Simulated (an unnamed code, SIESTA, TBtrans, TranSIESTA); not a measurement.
**Ir(111) with the stacking steps - -: electron transport**

Which level of theory is enough for the transmission of Ir(111) with the stacking steps - -? The current runs along the third cell vector; the first and last atoms are layers of the leads.

Program: SIESTA 5.4.2, TranSIESTA 5.4.2, TBtrans 5.4.2 and the unnamed code. Level of theory: PBE, numerical atomic orbitals (DZP), PseudoDojo norm-conserving files converted to PSML; other levels are named step by step, in the first sound run; inputs show where later runs differ. Results are calculated unless marked as measured.

### 1. Starting point

The cell holds 16 atoms: 16 Ir. Cell: a = 2.737 Å, b = 2.737 Å, c = 35.750 Å, α = 90.0°, β = 90.0°, γ = 60.0°. Regions: left electrode layer, 3 atoms (3 Ir); scattering region, 10 atoms (10 Ir); right electrode layer, 3 atoms (3 Ir). The structure's axis is c.

Coordinates:

```xyz
16
Lattice="2.7365 0.0000 0.0000 1.3683 2.3699 0.0000 0.0000 0.0000 35.7495" Properties=species:S:1:pos:R:3 pbc="T T T"
Ir    0.0000    0.0000    1.1172
Ir    1.3683    0.7900    3.3515
Ir    2.7365    1.5799    5.5859
Ir    0.0000    0.0000    7.8202
Ir    1.3683    0.7900   10.0546
Ir    2.7365    1.5799   12.2889
Ir    1.3683    0.7900   14.5232
Ir    0.0000    0.0000   16.7576
Ir    1.3683    0.7900   18.9919
Ir    2.7365    1.5799   21.2263
Ir    0.0000    0.0000   23.4606
Ir    1.3683    0.7900   25.6950
Ir    2.7365    1.5799   27.9293
Ir    0.0000    0.0000   30.1637
Ir    1.3683    0.7900   32.3980
Ir    2.7365    1.5799   34.6324
```

### 2. Bulk run of the lead

The half-infinite leads enter through self-energies, which come from the Hamiltonian of one bulk principal layer. This run also gives the lead's Fermi level, to which the junction is matched.

ELEC.fdf

```
SystemLabel ELEC
NumberOfAtoms 3
NumberOfSpecies 1
%block ChemicalSpeciesLabel
  1 77 Ir
%endblock ChemicalSpeciesLabel
LatticeConstant 1.0 Ang
%block LatticeVectors
  2.736503 0.000000 0.000000
  1.368252 2.369881 0.000000
  0.000000 0.000000 6.703037
%endblock LatticeVectors
AtomicCoordinatesFormat Ang
%block AtomicCoordinatesAndAtomicSpecies
  0.000000 0.000000 1.117173 1
  1.368252 0.789960 3.351518 1
  2.736503 1.579921 5.585864 1
%endblock AtomicCoordinatesAndAtomicSpecies
XC.Functional GGA
XC.Authors PBE
PAO.BasisSize DZP
PAO.EnergyShift 0.01 Ry
PAO.SplitNorm 0.15
Mesh.Cutoff 300 Ry
ElectronicTemperature 300 K
Spin non-polarized
MaxSCFIterations 200
SCF.MustConverge true
SCF.DM.Tolerance 0.0001
SCF.H.Tolerance 0.001 eV
SCF.Mixer.Method Pulay
SCF.Mixer.Weight 0.05
SCF.Mixer.History 10
WriteMullikenPop 1
%block kgrid.MonkhorstPack
  10 0 0 0.0
  0 10 0 0.0
  0 0 14 0.0
%endblock kgrid.MonkhorstPack
Diag.ParallelOverK true
TS.HS.Save true
TS.DE.Save true
```

Run with:

```
$ OMP_NUM_THREADS=1 mpirun -n 4 siesta ELEC.fdf > dzp.lead.out
```

The log of the run:

```text
[set-up: chosen lines alone; mixer, timer, moment and ruler lines and repeats of a warning are left out throughout]
                           *  WELCOME TO SIESTA  *
reinit: Reading from file ELEC.fdf
reinit: System Label: ELEC
Semicore shell(s) with  8 electrons included in the valence for Ir
%block PAO.Basis                 # Define Basis set
# WARNING: This information might be incomplete!
Ir                    5                    # Species label, number of l-shells
 n=5   0   1                         # n, l, Nzeta
   2.552
   1.000
 n=6   0   2                         # n, l, Nzeta
   5.960      4.325
   1.000      1.000
 n=5   1   1                         # n, l, Nzeta
   3.009
   1.000
 n=6   1   1                         # n, l, Nzeta
   5.960
   1.000
 n=5   2   2                         # n, l, Nzeta
   4.830      3.273
   1.000      1.000
%endblock PAO.Basis
siesta: System type = bulk
initatomlists: Number of atoms, orbitals, and projectors:      3    57    96
redata: Spin configuration                          = none
redata: Mesh Cutoff                                 =   300.0000 Ry
redata: Max. number of SCF Iter                     =      200
Total number of electrons:    51.000000
siesta: k-grid: Number of k-points = 760
Attempting to read DM from file... Failed...
InitMesh: MESH = 30 x 30 x 72 = 64800
InitMesh: Mesh cutoff (required, used) =   300.000   318.877 Ry
[...]
iscf     Eharris(eV)        E_KS(eV)     FreeEng(eV)     dDmax    Ef(eV) dHmax(eV)
   scf:    1    -9450.890556    -9392.293867    -9392.298752  1.847895  0.755101  8.622790
   scf:    2    -9394.086833    -9393.201112    -9393.206111  0.062303  0.562540  7.822397
   scf:    3    -9399.392249    -9397.331845    -9397.338547  0.584366 -1.341195  0.091643
   scf:    4    -9397.335403    -9397.334639    -9397.341278  0.014755 -1.286039  0.225988
   scf:    5    -9397.340208    -9397.337570    -9397.344208  0.020800 -1.313720  0.012367
   scf:    6    -9397.337230    -9397.337438    -9397.344041  0.002280 -1.304071  0.050246
   scf:    7    -9397.337673    -9397.337591    -9397.344213  0.003571 -1.316808  0.007224
   scf:    8    -9397.337596    -9397.337593    -9397.344212  0.000196 -1.317236  0.006413
   scf:    9    -9397.337593    -9397.337593    -9397.344214  0.000697 -1.319376  0.000790
mix: Pulay -- inversion failed, > SVD [rank/size] 4 / 8
   scf:   10    -9397.337593    -9397.337593    -9397.344214  0.000107 -1.318980  0.002190
   scf:   11    -9397.337593    -9397.337593    -9397.344214  0.000058 -1.319153  0.001757
   scf:   12    -9397.337593    -9397.337593    -9397.344214  0.000137 -1.319542  0.000893
   scf:   13    -9397.337592    -9397.337593    -9397.344214  0.000099 -1.319856  0.000010
SCF Convergence by DM+H criterion
max |DM_out - DM_in|         :     0.0000986492
max |H_out - H_in|      (eV) :     0.0000102169
SCF cycle converged after 13 iterations
[...]
siesta: E_KS(eV) =            -9397.3376
[...]
Max    0.000011    constrained
[...]
siesta: Final energy (eV):
siesta:  Band Struct. =   -1629.778564
siesta:       Kinetic =    2622.055575
siesta:       Hartree =    1211.945550
siesta:         Edftu =       0.000000
siesta:       Eso     =       0.000000
siesta:    Ext. field =       0.000000
siesta:         Exch. =   -1671.471693
siesta:         Corr. =    -111.625447
siesta:     Bulk bias =       0.000000
siesta:   Exch.-corr. =   -1783.097141
siesta:  Ion-electron =   -5404.592903
siesta:       Ion-ion =   -6043.648674
siesta:       Ekinion =       0.000000
siesta: D3 dispersion =       0.000000
siesta:         Total =   -9397.337593
siesta:         Fermi =      -1.319856
[...]
WARNING: BASIS_ENTHALPY and BASIS_HARRIS_ENTHALPY files are deprecated. They will be removed in future releases.
[...]
Mulliken Atomic Populations:
Atom #   charge [q] valence [e]  Species
     1     0.000000   17.000000  Ir
     2    -0.000000   17.000000  Ir
     3     0.000000   17.000000  Ir
--------------------
 Total    -0.000000
[...]
Job completed
Job completed
```

Wall time 12 s (4 MPI ranks of Arm Neoverse V2, shared host); peak memory 0.66 GiB.

This step gave:

```yaml
free_energy: -9397.3442 eV
fermi_energy: -1.320 eV
orbitals: 57
largest_coupling_past_the_next_principal_layer: 0 eV
```

SIESTA lists orbital radii in bohr. The longest on the lead's atoms, 5.96 bohr, is 3.15 Å, so two such orbitals overlap up to 6.31 Å; the nearest atoms of layers two apart are 9.08 Å apart. The projectors of the pseudopotentials let the Hamiltonian reach a little farther than the overlap.

A principal layer may touch only the next one. The stored Hamiltonian has no element past the next layer.

### 3. Self-consistent junction, 0 V, case PBE, DZP

This step: PBE, numerical atomic orbitals (DZP), PseudoDojo norm-conserving files converted to PSML; open system by non-equilibrium Green functions (TranSIESTA 5.4.2).

The scattering region is made self-consistent with the leads attached; the density comes from a contour in the complex plane, and the charge is free to flow in or out.

DEV.fdf

```
SystemLabel DEV
NumberOfAtoms 16
NumberOfSpecies 1
%block ChemicalSpeciesLabel
  1 77 Ir
%endblock ChemicalSpeciesLabel
LatticeConstant 1.0 Ang
%block LatticeVectors
  2.736503 0.000000 0.000000
  1.368252 2.369881 0.000000
  0.000000 0.000000 35.749529
%endblock LatticeVectors
AtomicCoordinatesFormat Ang
%block AtomicCoordinatesAndAtomicSpecies
  0.000000 0.000000 1.117173 1
  1.368252 0.789960 3.351518 1
  2.736503 1.579921 5.585864 1
  0.000000 0.000000 7.820209 1
  1.368252 0.789960 10.054555 1
  2.736503 1.579921 12.288900 1
  1.368252 0.789960 14.523246 1
  0.000000 0.000000 16.757592 1
  1.368252 0.789960 18.991937 1
  2.736503 1.579921 21.226283 1
  0.000000 0.000000 23.460628 1
  1.368252 0.789960 25.694974 1
  2.736503 1.579921 27.929319 1
  0.000000 0.000000 30.163665 1
  1.368252 0.789960 32.398010 1
  2.736503 1.579921 34.632356 1
%endblock AtomicCoordinatesAndAtomicSpecies
XC.Functional GGA
XC.Authors PBE
PAO.BasisSize DZP
PAO.EnergyShift 0.01 Ry
PAO.SplitNorm 0.15
Mesh.Cutoff 300 Ry
ElectronicTemperature 300 K
Spin non-polarized
MaxSCFIterations 200
SCF.MustConverge true
SCF.DM.Tolerance 0.002
SCF.H.Tolerance 0.03 eV
TS.SCF.DM.Tolerance 0.0001
TS.SCF.H.Tolerance 2.205e-04 Ry
SCF.Mixer.Method Pulay
SCF.Mixer.Weight 0.05
SCF.Mixer.History 10
WriteMullikenPop 1
%block kgrid.MonkhorstPack
  10 0 0 0.0
  0 10 0 0.0
  0 0 2 0.0
%endblock kgrid.MonkhorstPack
%block TS.Elecs
  Left
  Right
%endblock TS.Elecs
%block TS.Elec.Left
  HS ELEC.TSHS
  DM-init bulk
  chemical-potential Left
  semi-inf-direction -A3
  electrode-position 1
  bulk true
  Eta 0.0001 eV
  Out-of-core true
  tbt.Out-of-core false
%endblock TS.Elec.Left
%block TS.Elec.Right
  HS ELEC.TSHS
  DM-init bulk
  chemical-potential Right
  semi-inf-direction +A3
  electrode-position end -1
  bulk true
  Eta 0.0001 eV
  Out-of-core true
  tbt.Out-of-core false
%endblock TS.Elec.Right
%block TS.ChemPots
  Left
  Right
%endblock TS.ChemPots
%block TS.ChemPot.Left
  mu V/2
  contour.eq
    begin
      C-Left
      T-Left
    end
%endblock TS.ChemPot.Left
%block TS.Contour.C-Left
  part circle
  from -120.0 eV + V/2 to -10 kT + V/2
  points 40
  method g-legendre
%endblock TS.Contour.C-Left
%block TS.Contour.T-Left
  part tail
  from prev to inf
  points 10
  method g-fermi
%endblock TS.Contour.T-Left
%block TS.ChemPot.Right
  mu -V/2
  contour.eq
    begin
      C-Right
      T-Right
    end
%endblock TS.ChemPot.Right
%block TS.Contour.C-Right
  part circle
  from -120.0 eV - V/2 to -10 kT - V/2
  points 40
  method g-legendre
%endblock TS.Contour.C-Right
%block TS.Contour.T-Right
  part tail
  from prev to inf
  points 10
  method g-fermi
%endblock TS.Contour.T-Right
TS.Elecs.Neglect.Principal true
TS.Contours.Eq.Pole 2.5 eV
%block TS.Contours.nEq
  neq
%endblock TS.Contours.nEq
%block TS.Contour.nEq.neq
  part line
  from -|V|/2 - 5 kT to |V|/2 + 5 kT
  delta 0.02 eV
  method mid-rule
%endblock TS.Contour.nEq.neq
Diag.ParallelOverK true
SaveElectrostaticPotential true
DM.UseSaveDM true
SolutionMethod transiesta
TS.Voltage 0 eV
TS.SCF.dQ.Converge false
TS.Contours.nEq.Eta 0.005 eV
```

Run with:

```
$ OMP_NUM_THREADS=1 mpirun -n 4 siesta DEV.fdf > dzp.scf0.out
```

The log of the run:

```text
[set-up: chosen lines alone; mixer, timer, moment and ruler lines and repeats of a warning are left out throughout]
                           *  WELCOME TO SIESTA  *
reinit: Reading from file DEV.fdf
reinit: System Label: DEV
Semicore shell(s) with  8 electrons included in the valence for Ir
# WARNING: This information might be incomplete!
siesta: System type = bulk
initatomlists: Number of atoms, orbitals, and projectors:     16   304   512
redata: Spin configuration                          = none
redata: Mesh Cutoff                                 =   300.0000 Ry
redata: Max. number of SCF Iter                     =      200
Total number of electrons:   272.000000
siesta: k-grid: Number of k-points = 116
Electrode: Left has very few k-points in the semi-infinite direction, at least 20 is recommended.
ts: Voltage                                         =    0.0000 Volts
ts: Electronic temperature                          =  300.000000 K
ts: Solution method                                 =    BTD
ts:           >> Electrodes <<
ts: >> Left
ts:   Semi-infinite direction for electrode         = negative wrt. E3
ts:   Chemical shift                                =    0.000000 eV
ts:   Electronic temperature                        =  300.000000 K
ts:   Bulk H, S in electrode region                 =    T
ts: >> Right
ts:   Semi-infinite direction for electrode         = positive wrt. E3
ts:   Chemical shift                                =    0.000000 eV
ts:   Electronic temperature                        =  300.000000 K
ts:   Bulk H, S in electrode region                 =    T
ts:            >> Residual contour <<
ts:    Number of poles                              =   16
ts:          >> Equilibrium contour <<
 Left principal cell is perfect!
 Right principal cell is perfect!
Attempting to read DM, EDM from TSDE file... Failed...
Attempting to read DM from file... Failed...
transiesta: Initialization run using siesta
InitMesh: MESH = 30 x 30 x 384 = 345600
InitMesh: Mesh cutoff (required, used) =   300.000   318.877 Ry
[...]
iscf     Eharris(eV)        E_KS(eV)     FreeEng(eV)     dDmax    Ef(eV) dHmax(eV)
   scf:    1   -50402.928743   -50091.583066   -50091.609654  1.857657  0.776612 24.380003
   scf:    2   -49761.712057   -49988.486571   -49988.516583  0.149985  0.168513191.576182
   scf:    3   -49911.916948   -50070.540306   -50070.570349  0.210526  0.561573104.235911
   scf:    4   -50070.664073   -50070.607208   -50070.637285  0.004481  0.572899103.409309
   scf:    5   -50130.441330   -50110.278401   -50110.313854  0.518333 -2.150608 54.388159
   scf:    6   -50120.927113   -50117.339673   -50117.375312  0.087563 -2.577304 19.682003
   scf:    7   -50116.736169   -50117.043993   -50117.079759  0.003374 -2.575615 21.418286
   scf:    8   -50117.552734   -50117.306573   -50117.342192  0.004273 -2.565625 20.269557
   scf:    9   -50119.171335   -50119.024682   -50119.058988  0.046688 -2.534300  0.707847
   scf:   10   -50118.905192   -50118.993231   -50119.027502  0.006428 -2.546165  2.630614
   scf:   11   -50119.019153   -50119.006984   -50119.041279  0.000968 -2.543125  2.006449
   scf:   12   -50118.866681   -50118.995610   -50119.030239  0.007725 -2.553285  3.515499
   scf:   13   -50118.937161   -50119.018787   -50119.053131  0.005882 -2.548051  2.120937
   scf:   14   -50119.048999   -50119.040063   -50119.074607  0.005505 -2.559791  0.364802
   scf:   15   -50119.041453   -50119.041121   -50119.075685  0.001009 -2.557714  0.198273
   scf:   16   -50119.043179   -50119.042291   -50119.076914  0.003480 -2.566989  0.111095
   scf:   17   -50119.042384   -50119.042376   -50119.077005  0.000524 -2.567188  0.057317
   scf:   18   -50119.042405   -50119.042395   -50119.077016  0.000139 -2.567553  0.022571
SCF Convergence by DM+H criterion
max |DM_out - DM_in|         :     0.0001390801
max |H_out - H_in|      (eV) :     0.0225714986
SCF cycle converged after 18 iterations
[...]
*  WELCOME TO TRANSIESTA  *
[...]
transiesta: Initializing bulk DM in electrodes.
[...]
transiesta: Charge distribution, target =    272.00000
Total charge                  [Q]  :    271.99854
Device                        [D]  :    169.50637
Left                          [E1] :    50.50633
Left                 / device [C1] :     0.49279
Right                         [E2] :    50.50633
Right                / device [C2] :     0.49305
Other                         [O]  :      0.49367
Excess charge                [dQ]  : -1.46196E-03
ts-q:         D        E1        C1        E2        C2         dQ
ts-q:   169.551    50.506     0.503    50.506     0.521  0.815E-01
[...]
iscf     Eharris(eV)        E_KS(eV)     FreeEng(eV)     dDmax    Ef(eV) dHmax(eV)
ts-scf:    1   -56307.901180   -56307.423959   -56307.423959  0.016752 -2.567553  4.957885
ts-q:   169.398    50.506     0.597    50.506     0.187 -0.312E+00
ts-scf:    2   -56150.064091   -56255.702712   -56255.702712  0.193430 -2.567553 73.836002
ts-q:   169.195    50.506     0.459    50.506     0.467 -0.372E+00
ts-scf:    3   -56303.885694   -56304.904934   -56304.904934  0.160264 -2.567553 10.854247
ts-q:   169.527    50.506     0.483    50.506     0.489  0.561E-02
ts-scf:    4   -56307.035435   -56306.447666   -56306.447666  0.014379 -2.567553  5.655861
ts-q:   169.506    50.506     0.496    50.506     0.498  0.622E-02
ts-scf:    5   -56307.319741   -56306.944786   -56306.944786  0.007933 -2.567553  0.218535
ts-q:   169.504    50.506     0.498    50.506     0.496  0.359E-02
ts-scf:    6   -56306.929903   -56306.939747   -56306.939747  0.001144 -2.567553  0.171292
ts-q:   169.504    50.506     0.496    50.506     0.497  0.343E-02
ts-scf:    7   -56306.911876   -56306.926090   -56306.926090  0.000740 -2.567553  0.071269
ts-q:   169.506    50.506     0.495    50.506     0.494  0.154E-02
ts-scf:    8   -56306.804064   -56306.866318   -56306.866318  0.001206 -2.567553  0.083264
ts-q:   169.505    50.506     0.495    50.506     0.495  0.120E-02
ts-scf:    9   -56306.888786   -56306.877787   -56306.877787  0.000271 -2.567553  0.026563
ts-q:   169.506    50.506     0.495    50.506     0.494  0.104E-02
ts-scf:   10   -56306.862468   -56306.870232   -56306.870232  0.000193 -2.567553  0.017143
ts-q:   169.506    50.506     0.495    50.506     0.494  0.101E-02
ts-scf:   11   -56306.877709   -56306.873988   -56306.873988  0.000096 -2.567553  0.016304
ts-q:   169.505    50.506     0.495    50.506     0.494  0.104E-02
ts-scf:   12   -56306.892187   -56306.883068   -56306.883068  0.000144 -2.567553  0.008485
ts-q:   169.505    50.506     0.495    50.506     0.495  0.110E-02
ts-scf:   13   -56306.897205   -56306.890096   -56306.890096  0.000106 -2.567553  0.005789
ts-q:   169.505    50.506     0.495    50.506     0.495  0.113E-02
ts-scf:   14   -56306.907047   -56306.898556   -56306.898556  0.000139 -2.567553  0.002604
ts-q:   169.505    50.506     0.495    50.506     0.495  0.111E-02
ts-scf:   15   -56306.892450   -56306.895515   -56306.895515  0.000045 -2.567553  0.002232
SCF Convergence by DM+H criterion
max |DM_out - DM_in|         :     0.0000454040
max |H_out - H_in|      (eV) :     0.0022323426
     Q(TS) - Q(dev)          :     0.0011108073
SCF cycle converged after 15 iterations
[...]
siesta: E_KS(eV) =           -50119.0780
[...]
Max    0.266237    constrained
[...]
Max    0.217620    constrained
[...]
transiesta: Charge distribution, target =    272.00000
Total charge                  [Q]  :    272.00111
Device                        [D]  :    169.50533
Left                          [E1] :    50.50633
Left                 / device [C1] :     0.49493
Right                         [E2] :    50.50633
Right                / device [C2] :     0.49453
Other                         [O]  :      0.49367
Excess charge                [dQ]  :  1.11081E-03
[...]
siesta: Final energy (eV):
siesta:  Band Struct. =   -9035.770267
siesta:       Kinetic =   13984.666180
siesta:       Hartree =    6120.249912
siesta:         Edftu =       0.000000
siesta:       Eso     =       0.000000
siesta:    Ext. field =       0.000000
siesta:         Exch. =   -8914.546893
siesta:         Corr. =    -595.341853
siesta:     Bulk bias =       0.000000
siesta:   Exch.-corr. =   -9509.888746
siesta:  Ion-electron =  -28481.506937
siesta:       Ion-ion =  -32232.598369
siesta:       Ekinion =       0.000000
siesta: D3 dispersion =       0.000000
siesta:         Total =  -50119.077960
ts:         E-dN  =       0.000000
ts:     Band Stru =   -5646.593130
ts:       Kinetic =    8751.289139
ts:      Ion-elec =  -29435.947451
ts:         Total =  -56306.895515
siesta:         Fermi =      -2.567553
siesta: Atomic forces (eV/Ang):
siesta:      1    0.000000   -0.000000    0.000376
siesta:      2   -0.000003    0.000003    0.019175
siesta:      3    0.000001   -0.000004    0.266237
siesta:      4   -0.000000   -0.000000    0.039248
siesta:      5   -0.000001    0.000004   -0.216300
siesta:      6   -0.000030   -0.000023    0.113717
siesta:      7   -0.000003    0.000003    0.000289
siesta:      8    0.000035    0.000018   -0.113023
siesta:      9   -0.000005    0.000002    0.217620
siesta:     10    0.000004   -0.000002   -0.094846
siesta:     11    0.000000    0.000000   -0.006204
siesta:     12   -0.000004    0.000002    0.018431
siesta:     13    0.000004   -0.000002    0.028786
siesta:     14    0.000002    0.000001   -0.253243
siesta:     15   -0.000003    0.000003   -0.019900
siesta:     16    0.000003   -0.000003   -0.000423
siesta: ----------------------------------------
siesta:    Tot    0.000000    0.000001   -0.000058
[...]
WARNING: BASIS_ENTHALPY and BASIS_HARRIS_ENTHALPY files are deprecated. They will be removed in future releases.
[...]
Mulliken Atomic Populations:
Atom #   charge [q] valence [e]  Species
     1     0.000000   17.000000  Ir
     2     0.000003   16.999997  Ir
     3    -0.000632   17.000632  Ir
     4     0.000556   16.999444  Ir
     5     0.007167   16.992833  Ir
     6    -0.015545   17.015545  Ir
     7     0.016003   16.983997  Ir
     8    -0.015528   17.015528  Ir
     9     0.007232   16.992768  Ir
    10     0.000654   16.999346  Ir
    11    -0.000777   17.000777  Ir
    12    -0.000133   17.000133  Ir
    13     0.000317   16.999683  Ir
    14    -0.000426   17.000426  Ir
    15    -0.000003   17.000003  Ir
    16     0.000000   17.000000  Ir
--------------------
 Total    -0.001111
[...]
Job completed
Job completed
```

Elapsed: 2.1 min, on 4 MPI ranks; peak memory 0.98 GiB.

Numbers from this step:

```yaml
orbitals: 304
excess_charge_of_the_open_region: 0.00111 e
```

The open region is not held to a fixed charge; it ends 0.0011 electron over neutrality, which is small.

(Part 1 of 4 ends here.)

[Logs are printed without paths, hosts, clocks, repeated set-up lines and the standing remarks that a program may print on its own settings, such as how far it seeks lower states.]

[Hosts, paths, dates, database ids (printed as entryN), source tags and the programs' standing remarks are cut or masked in the printed files.]

[The hand estimate by Mott's formula is printed only where it lies within 25 % of the full integral.]
